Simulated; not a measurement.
# CSeS (built on the sites of a database entry of CSO): phonons and vibrational spectra, part 3 of 3

Aim: the vibrations of CSeS (built on the sites of a database entry of CSO), their spectra, and whether the structure is stable.

DFT PBEsol, scalar-relativistic, plane waves, PAW.

So far. Step 4 (Tight relaxation): The largest force component left is 0.36 meV/Å and the pressure is -0.001 GPa, within the tolerances set. The cell now holds 29.45 Å³/atom. Step 5 (Linear response at the zone centre): Before it was imposed, the acoustic sum rule was missed by 1.3e-4 eV/Å² and the charge sum rule by 7.5e-4 e. Small misses are needed for a sound result but don't prove that mesh and cutoff are converged. The relaxed cell has a = 6.659, c = 6.901 Å (conventional setting).

The structure was built from a prototype and need not be the compound's stable phase.

## 6. Response at finite wavevector

Stability and thermal properties need the whole zone. Linear response on a 2×2×2 q mesh gives force constants as far as a supercell of that size would, and the tensors from the zone-centre run are typed in so that the long-range dipole term is interpolated apart.

Input file input.yaml:

```yaml
crystal:
  lattice:
    - [3.3296575095, 1.922377031, 2.3003501208]
    - [-3.3296575095, 1.922377031, 2.3003501208]
    - [0.0, -3.8447589472, 2.3003460382]
  atoms:
    - { symbol: C, position: [0.7698437678, 0.7698437678, 0.7698437678] }
    - { symbol: S, position: [0.5445756631, 0.5445756631, 0.5445756631] }
    - { symbol: Se, position: [1.0157805691, 1.0157805691, 1.0157805691] }
kpoints:
  mp_grid: { grid: [6, 6, 6] }
hamiltonian:
  xc: pbesol
scf:
  occupations: { method: fixed }
output:
  eigenvalues: true
phonons:
  method: dfpt
  qmesh: [2, 2, 2]
  temperatures: { t_max: 1000, t_step: 50 }
  qpath:
    path:
      - [[0.0, 0.0, 0.0], [0.5, 0.0, 0.0], [0.5, -0.5, 0.5], [0.40531491, -0.59468509, 0.40531491]]
      - [[0.40531491, 0.40531491, 0.40531491], [0.0, 0.0, 0.0], [0.5, -0.5, 0.0]]
    npoints: 10
  non_analytic_term:
    high_frequency_dielectric_tensor: [[2.5847, 0.0, 0.0], [0.0, 2.5847, 0.0], [0.0, 0.0, 5.6427]]
    born_effective_charges:
      - { species: C, tensor: [[-0.4545, 0.0, 0.0], [0.0, -0.4545, 0.0], [0.0, 0.0, 4.2509]] }
      - { species: S, tensor: [[0.2188, 0.0, 0.0], [0.0, 0.2188, 0.0], [0.0, 0.0, -2.4537]] }
      - { species: Se, tensor: [[0.2357, 0.0, 0.0], [0.0, 0.2357, 0.0], [0.0, 0.0, -1.7972]] }
    source: "zone-centre run at this cell"
```

The run is started by

```bash
> dft run input.yaml --threads 4 --pin off --max-ram 7168MiB --backend cpu --events-out ev --progress --plain --runs-dir out
```

Numbers of over 12 decimals in the logs are rounded to 6 here.

The program printed:

```text
Warning: phonons: the dynamical matrix that this run interpolates holds no multipole term above the dipole-dipole one, and a site of this crystal is no centre of inversion, so its interpolated transverse optical and acoustic branches and sound speeds can stay off near Gamma, and the density of states and the thermodynamics with them. What a run solves at a wave vector of phonons.qpoints, Gamma apart, where the deck admits one, is free of this, and under fd what a larger phonons.supercell samples
[...]
Crystal: 3 atoms, lattice volume = 88.345 Å³
Basis set: ecut = 420 eV, 1723 PW (Γ), exchange–correlation on 60×60×60 points (8 copies of the dense FFT grid, shifted against one another)
Bands: 17, of which v1, the nominal top of the filled ones, is band 13 counted from 1 (12 counted from 0)
Symmetry: 6 space group operations
k-points: 32 of 216 (time reversal used)
[...]
SCF iter   1: F=—  HF=-6553.984163 eV  |F-HF|=—  |Δ(HF+E_count)|=         —  Δρ=4.12e-3  dr2=2.63e-2  ethr=1.77e-3  ⟨swp⟩=5.0  Hψ=2551  notcnv=0  defer=64
[...]
SCF iter  11: F=-6553.979057 eV  HF=-6553.979057 eV  |F-HF|=0.00e0  |Δ(HF+E_count)|=  4.91e-11  Δρ=3.88e-8  dr2=1.90e-12  ethr=1.00e-12  ⟨swp⟩=7.8  Hψ=3174  notcnv=0
SCF 1 converged in 11 iterations: F = -6553.979057 eV  dr2 = 1.90e-12
[...]
DFPT response loops at q = (0, 0, 0) (fractional): preconditioner auto → none (the input reference at scf.mixing.eps_inf says where Resta's filter doesn't serve); β = 0.50; Broyden in place of MSR1
[...]
SCF converged after 11 iterations
Free energy (F): -6553.979057 eV
[...]
Internal energy: -6553.979057 eV  (E = F + TS)
E sigma→0 (E₀):  -6553.979057 eV
Fermi energy:    1.321326 eV
[...]
--- Band table (eV; the first three rows and the last of 32) ---
  k-point 0: bands = [... 9 lower, -1.5392, -1.5392, 0.3450, 0.3450, 4.1786, 4.1786, 5.8255, 7.1170]
  k-point 1: bands = [... 9 lower, -1.7454, -1.5570, 0.4079, 0.4486, 4.1141, 4.2526, 6.3070, 7.3615]
  k-point 2: bands = [... 9 lower, -2.0320, -1.5886, 0.3948, 0.6688, 3.9566, 4.5905, 7.3294, 7.9227]
  k-point 31: bands = [... 9 lower, -2.4134, -2.4134, 0.2639, 0.2639, 5.0705, 5.0705, 7.1519, 8.7905]
--- Phonons (Γ-DFPT): 6 representative perturbations + reference (Σ response iterations 20) ---
  ASR residual: 6.269e-5 → 0.000e0 eV/Å²; symmetrization residual: 1.439e-6 eV/Å²
  ASR residual per site (eV/Å²): 6.27e-5 3.63e-5 2.85e-5
  Γ frequencies (cm⁻¹): 0.00 0.00 0.00 43.14 43.14 333.74 333.74 513.00 1408.52
--- Phonons (arbitrary-q DFPT): 4 irreducible q on the 2×2×2 mesh ---
  q = [0.0000, 0.0000, 0.0000] (star 1, of the zone-centre solve; hermiticity 3.80e-8, symmetrization 1.92e-9): -0.00 -0.00 -0.00 43.14 43.14 333.74 333.74 513.00 1408.52
  q = [0.0000, 0.0000, -0.5000] (star 3, 9 solved perturbations on 68 of 216 k-point pairs; hermiticity 3.43e-8, symmetrization 9.42e-13): 0.41 24.37 29.98 42.66 48.84 328.74 330.13 511.51 1445.88
[...]
sum rule: each row above includes the acoustic sum rule's correction from the zone centre's row sums; it moved no ω² by more than (1.19 cm⁻¹)²
  mesh force constants: q→R imaginary residual 0.00e0; ASR residual 6.269e-5 → 0.000e0 eV/Å²; symmetrization residual 5.684e-14 eV/Å²
  interpolated dispersion: 53 rows × 9 modes
  density of states and harmonic sums: on the 14×14×14 q-mesh, interpolated from the force constants of a 2×2×2 supercell (with the dipole–dipole term of supplied tensors)
  largest difference from the sums on the solved wave vectors: F 1.71e-1 eV, S 1.84e-4 and C_V 1.31e-5 eV/K
  zero-point energy: 0.170214 eV/cell   skipped modes (ω ≤ 0): 374, of them read as no rigid motion or as one in doubt: 371 (1.275e0 modes/cell left out, lowest -25.88 cm⁻¹)   left out of the sums: 1.42e-1 of the cell's modes: C_V's classical limit lies that fraction below 3 k_B per atom; for a crystal, a wire or a layer, F and S can be off by more, and a phonons.interpolated_qmesh denser along its periods is the remedy for the sampling
```

Run time: 73 s. Hardware: 4 threads of Arm Neoverse V1, shared host; peak memory 0.66 GiB.

Numbers from this step:

* sum-rule residual before enforcement: 6.27e-5 eV/Å²
* lowest frequency on the path: -25.88 cm⁻¹
* highest frequency on the path or at a solved wavevector: 1468 cm⁻¹
* lowest mode on the q mesh (acoustic modes at Γ apart): -25.88 cm⁻¹

Frequencies (cm⁻¹) solved at each irreducible wavevector; negative means imaginary. Frequencies by wavevector, by row:

```
q in reciprocal lattice units  star  mode 1  mode 2  mode 3  mode 4  mode 5  mode 6  mode 7  mode 8  mode 9
                        0 0 0     1       0       0       0    43.1    43.1   333.7   333.7     513    1408
                     0 0 -0.5     3     0.4    24.4      30    42.7    48.8   328.7   330.1   511.5    1446
                  0 -0.5 -0.5     3   -25.9    -2.4    27.4    38.7    51.5   335.3   338.8   512.2    1445
               -0.5 -0.5 -0.5     1     2.2     2.2      25    47.6    47.6   329.2   329.2   510.3    1428
```

Interpolated from a 2×2×2 q mesh, rough between the solved points, with the LO-TO term (at Γ the limit along the path; where Γ stands inside the path, tables give the limit on arrival). The phonon branches at the labelled points (cm⁻¹):

```
     point  branch 1  branch 2  branch 3  branch 4  branch 5  branch 6  branch 7  branch 8  branch 9
         Γ         0         0         0        43        43       334       336       513      1445
   halfway         1        15        21        44        46       332       332       512      1445
         L         0        24        30        43        49       329       330       512      1446
   halfway        -8        15        32        43        49       329       330       511      1436
         T         2         2        25        48        48       329       329       510      1428
   halfway        -9        -9        23        48        48       331       331       510      1431
        P0       -16       -16        17        48        48       334       334       511      1438
jump to P2       -16       -16        17        48        48       334       334       511      1438
   halfway        -7        -7        35        49        49       330       330       513      1455
         Γ         0         0         0        43        43       334       334       513      1468
   halfway       -16        -4        24        39        46       335       339       513      1427
         F       -26        -2        27        39        52       335       339       512      1445
```

The phonon branches as a text plot (rows in cm⁻¹; labels by their first letter):

```
   1437 |********************************************************
   1375 |
   1312 |
   1250 |
   1188 |
   1126 |
   1063 |
   1001 |
    939 |
    877 |
    814 |
    752 |
    690 |
    628 |
    565 |
    503 |********************************************************
    441 |
    379 |
    316 |********************************************************
    254 |
    192 |
    130 |
     67 |********************************************************
      5 |********************************************************
         Γ         L            T  P|P             Γ            F
```

Tetrahedra on a 14×14×14 mesh, mean over bins of 20 cm-1. Interpolated from a 2×2×2 q mesh, rough between the solved points. Table of phonon density of states by wavenumber; read off at these points:

wavenumber (cm⁻¹), phonon density of states (1/cm⁻¹/cell) and a bar:
```
      -30     0.0078 ##
      -10     0.0566 #################
       10     0.0361 ###########
       50     0.0952 #############################
       90     0.0000 
      130     0.0000 
      170     0.0000 
      210     0.0000 
      250     0.0000 
      290     0.0000 
      330     0.0994 ##############################
      370     0.0000 
      410     0.0000 
      450     0.0000 
      490     0.0000 
      510     0.0500 ###############
      530     0.0000 
      570     0.0000 
      610     0.0000 
      650     0.0000 
      690     0.0000 
      750     0.0000 
      790     0.0000 
      830     0.0000 
      870     0.0000 
      910     0.0000 
      950     0.0000 
      990     0.0000 
     1030     0.0000 
     1070     0.0000 
     1110     0.0000 
     1150     0.0000 
     1190     0.0000 
     1230     0.0000 
     1270     0.0000 
     1310     0.0000 
     1350     0.0000 
     1390     0.0000 
     1430     0.0219 #######
     1450     0.0276 ########
     1470     0.0000
```

The partial phonon density of states has structure finer than the step of the table below, so its rows give means over 50 cm⁻¹, whole bins alone (the curve runs from -35.6 to 1517 cm⁻¹). Peaks (cm⁻¹: height): C 335.5: 0.0608, 1438.9: 0.0255; S 42.5: 0.0460, 511.2: 0.0223; Se 23.0: 0.0375, 511.2: 0.0121.

Phonopy on the run's constants, 13x13x13 mesh, Gaussian sigma 11.1 cm-1. Interpolated from a 2×2×2 q mesh, rough between the solved points. The partial phonon density of states by wavenumber; means over each step; values in 1/cm⁻¹/cell:

```csv
wavenumber (cm⁻¹),C,S,Se
0,0.00254,0.0133,0.0286
50,0.00346,0.0271,0.0204
100,3.2e-5,2.8e-4,1.5e-4
150,0,0,0
200,0,0,0
250,0,0,0
300,0.00931,8.1e-4,2.8e-4
350,0.0265,0.00231,8.0e-4
400,8.4e-6,9.3e-7,0
450,1.1e-6,2.2e-5,1.1e-5
500,7.1e-4,0.0105,0.00570
550,1.3e-4,0.00190,0.00103
600,0,0,0
650,0,0,0
700,0,0,0
750,0,0,0
800,0,0,0
850,0,0,0
900,0,0,0
950,0,0,0
1000,0,0,0
1050,0,0,0
1100,0,0,0
1150,0,0,0
1200,0,0,0
1250,0,0,0
1300,0,0,0
1350,0,0,0
1400,0.00246,3.4e-4,5.7e-5
1450,0.0146,0.00203,3.4e-4
```

Symmetry leaves 4 wavevectors to solve. The lowest mode among them, the acoustic zeros apart, lies at q = (0, -0.5, -0.5) and is imaginary, 25.9i cm⁻¹, so the energy falls along it.

## 7. Another isotope, element C, natural mass 12.011 amu

An isotope changes the mass and not the force constants, so no new electronic calculation is needed; the shifts show which modes move this element.

The same force constants with the mass of C changed from 12.011 to 13.003 u (phonopy, no LO-TO term). Both lists are sorted by frequency; levels can cross, so a row need not hold one and the same mode. Modes under 3 cm⁻¹ are left out. Isotope shifts, by row:

```csv
q,rank,natural mass (cm⁻¹),changed mass (cm⁻¹)
0 0 0,4,43.14,43.1
0 0 0,5,43.14,43.1
0 0 0,6,333.7,322.3
0 0 0,7,333.7,322.3
0 0 0,8,513,512.1
0 0 0,9,1409,1362
0 0 -0.5,2,24.37,24.37
0 0 -0.5,3,29.98,29.86
0 0 -0.5,4,42.66,42.49
0 0 -0.5,5,48.84,48.8
0 0 -0.5,6,328.7,317.2
0 0 -0.5,7,330.1,318.7
0 0 -0.5,8,511.5,510.6
0 0 -0.5,9,1446,1398
0 -0.5 -0.5,1,-25.88,-25.88
0 -0.5 -0.5,3,27.44,27.41
0 -0.5 -0.5,4,38.73,38.59
0 -0.5 -0.5,5,51.47,51.28
0 -0.5 -0.5,6,335.3,323.8
0 -0.5 -0.5,7,338.8,326.9
0 -0.5 -0.5,8,512.2,511.3
0 -0.5 -0.5,9,1445,1396
-0.5 -0.5 -0.5,3,24.99,24.89
-0.5 -0.5 -0.5,4,47.64,47.45
-0.5 -0.5 -0.5,5,47.64,47.45
-0.5 -0.5 -0.5,6,329.2,317.6
-0.5 -0.5 -0.5,7,329.2,317.6
-0.5 -0.5 -0.5,8,510.3,509.4
-0.5 -0.5 -0.5,9,1429,1381
```

A mode of this element alone would shift by -3.89 %. The highest zone-centre frequency without the field goes from 1408.5 to 1361.6 cm⁻¹ (-3.3 %). The product of the frequency ratios over all optical modes at Γ is 0.898; the product rule, (m/m′)^(3k/2) (M′/M)^(3/2) with k = 1 such atoms and M the mass of the cell, gives 0.899.

## 8. Another isotope, element S, natural mass 32.06 amu

The same for S, from 32.06 to 33.97 u.

The same force constants with the mass of S changed from 32.060 to 33.968 u (phonopy, no LO-TO term). Both lists are sorted by frequency; levels can cross, so a row need not hold one and the same mode. Modes under 3 cm⁻¹ are left out. Isotope shifts, by row:

```csv
q,rank,natural mass (cm⁻¹),changed mass (cm⁻¹)
0 0 0,4,43.14,42.34
0 0 0,5,43.14,42.34
0 0 0,6,333.7,332.9
0 0 0,7,333.7,332.9
0 0 0,8,513,503.9
0 0 0,9,1409,1404
0 0 -0.5,2,24.37,24.26
0 0 -0.5,3,29.98,29.69
0 0 -0.5,4,42.66,41.81
0 0 -0.5,5,48.84,47.94
0 0 -0.5,6,328.7,328.1
0 0 -0.5,7,330.1,329.4
0 0 -0.5,8,511.5,502.4
0 0 -0.5,9,1446,1441
0 -0.5 -0.5,1,-25.88,-25.59
0 -0.5 -0.5,3,27.44,27.4
0 -0.5 -0.5,4,38.73,37.78
0 -0.5 -0.5,5,51.47,50.68
0 -0.5 -0.5,6,335.3,334.6
0 -0.5 -0.5,7,338.8,338.1
0 -0.5 -0.5,8,512.2,503.1
0 -0.5 -0.5,9,1445,1440
-0.5 -0.5 -0.5,3,24.99,24.8
-0.5 -0.5 -0.5,4,47.64,46.82
-0.5 -0.5 -0.5,5,47.64,46.82
-0.5 -0.5 -0.5,6,329.2,328.5
-0.5 -0.5 -0.5,7,329.2,328.5
-0.5 -0.5 -0.5,8,510.3,501.2
-0.5 -0.5 -0.5,9,1429,1424
```

A mode of this element alone would shift by -2.85 %. The highest zone-centre frequency without the field goes from 1408.5 to 1403.8 cm⁻¹ (-0.3 %). The product of the frequency ratios over all optical modes at Γ is 0.938; the product rule, (m/m′)^(3k/2) (M′/M)^(3/2) with k = 1 such atoms and M the mass of the cell, gives 0.938.

## 9. Isotope substitution, element Se, natural mass 78.971 amu

The same for Se, from 78.97 to 81.92 u.

The same force constants with the mass of Se changed from 78.971 to 81.917 u (phonopy, no LO-TO term). Both lists are sorted by frequency; levels can cross, so a row need not hold one and the same mode. Modes under 3 cm⁻¹ are left out. Isotope shifts, by row:

| q | rank | natural mass (cm⁻¹) | changed mass (cm⁻¹) |
| --- | --- | --- | --- |
| 0 0 0 | 4 | 43.14 | 42.89 |
| 0 0 0 | 5 | 43.14 | 42.89 |
| 0 0 0 | 6 | 333.7 | 333.6 |
| 0 0 0 | 7 | 333.7 | 333.6 |
| 0 0 0 | 8 | 513 | 509.9 |
| 0 0 0 | 9 | 1409 | 1408 |
| 0 0 -0.5 | 2 | 24.37 | 24 |
| 0 0 -0.5 | 3 | 29.98 | 29.67 |
| 0 0 -0.5 | 4 | 42.66 | 42.51 |
| 0 0 -0.5 | 5 | 48.84 | 48.54 |
| 0 0 -0.5 | 6 | 328.7 | 328.6 |
| 0 0 -0.5 | 7 | 330.1 | 329.9 |
| 0 0 -0.5 | 8 | 511.5 | 508.4 |
| 0 0 -0.5 | 9 | 1446 | 1445 |
| 0 -0.5 -0.5 | 1 | -25.88 | -25.6 |
| 0 -0.5 -0.5 | 3 | 27.44 | 26.98 |
| 0 -0.5 -0.5 | 4 | 38.73 | 38.69 |
| 0 -0.5 -0.5 | 5 | 51.47 | 51.13 |
| 0 -0.5 -0.5 | 6 | 335.3 | 335.2 |
| 0 -0.5 -0.5 | 7 | 338.8 | 338.7 |
| 0 -0.5 -0.5 | 8 | 512.2 | 509.1 |
| 0 -0.5 -0.5 | 9 | 1445 | 1444 |
| -0.5 -0.5 -0.5 | 3 | 24.99 | 24.7 |
| -0.5 -0.5 -0.5 | 4 | 47.64 | 47.38 |
| -0.5 -0.5 -0.5 | 5 | 47.64 | 47.38 |
| -0.5 -0.5 -0.5 | 6 | 329.2 | 329 |
| -0.5 -0.5 -0.5 | 7 | 329.2 | 329 |
| -0.5 -0.5 -0.5 | 8 | 510.3 | 507.2 |
| -0.5 -0.5 -0.5 | 9 | 1429 | 1428 |

A mode of this element alone would shift by -1.81 %. The highest zone-centre frequency without the field goes from 1408.5 to 1408.0 cm⁻¹ (-0.0 %). The product of the frequency ratios over all optical modes at Γ is 0.981; the product rule, (m/m′)^(3k/2) (M′/M)^(3/2) with k = 1 such atoms and M the mass of the cell, gives 0.981.

## 10. Summary of results

```
space group after relaxation (within 0.01 Å)            : R3m
volume per atom                                         : 29.4 Å³
gap on the k-mesh                                       : 2.54 eV
highest optical mode at the zone centre (no LO-TO term) : 1409 cm⁻¹
top of the zone-centre spectrum with the field          : 1468 cm⁻¹
lowest optical zone-centre mode                         : 43.1 cm⁻¹
mean high-frequency dielectric constant                 : 3.60
mean static dielectric constant                         : 3.83
largest Born charge (third of the trace)                : 1.11 e
lowest mode on the q mesh (acoustic modes at Γ apart)   : -25.9 cm⁻¹
highest frequency on the path or at a solved wavevector : 1468 cm⁻¹
imaginary modes on the 2×2×2 q mesh                     : yes
```

In words: Modes are clearly imaginary (beyond 10i cm⁻¹) at 1 of the 4 irreducible wavevectors, most at q = (0, -0.5, -0.5) (25.9i cm⁻¹), so this structure is not a minimum of the energy. Without the field, the optical modes at Γ span 43 to 1409 cm⁻¹. The highest mode in this list at Γ, 1408.5 cm⁻¹, is mostly motion of C (86 % of the kinetic energy). With the macroscopic field of the longitudinal modes the top of the zone-centre spectrum lies at 1468 cm⁻¹, against 1409 cm⁻¹ without it. Lattice motion raises the mean dielectric constant from 3.604 to 3.833. The strongest infrared line is at 1408 cm⁻¹. Averaged over orientations, the strongest Raman line at 532 nm and 300 K is at 43 cm⁻¹, among the modes without the field; their longitudinal partners can be Raman active too. The q mesh stands for a supercell only 9.0 Å across, so branches between the solved wavevectors are rough. The program warns that the interpolation holds no quadrupole term, so branches close to Γ can be off in this crystal. The starting cell was built on a prototype and not taken from a measurement, so the phase need not exist. These are harmonic frequencies at zero temperature: anharmonic shifts, linewidths and thermal expansion are left out.

[Logs are printed without paths, hosts, clocks, repeated set-up lines and the standing remarks that a program may print on its own settings, such as how far it seeks lower states.]

[Hosts, paths, dates, database ids (printed as entryN), source tags and the programs' standing remarks are cut or masked in the printed files.]
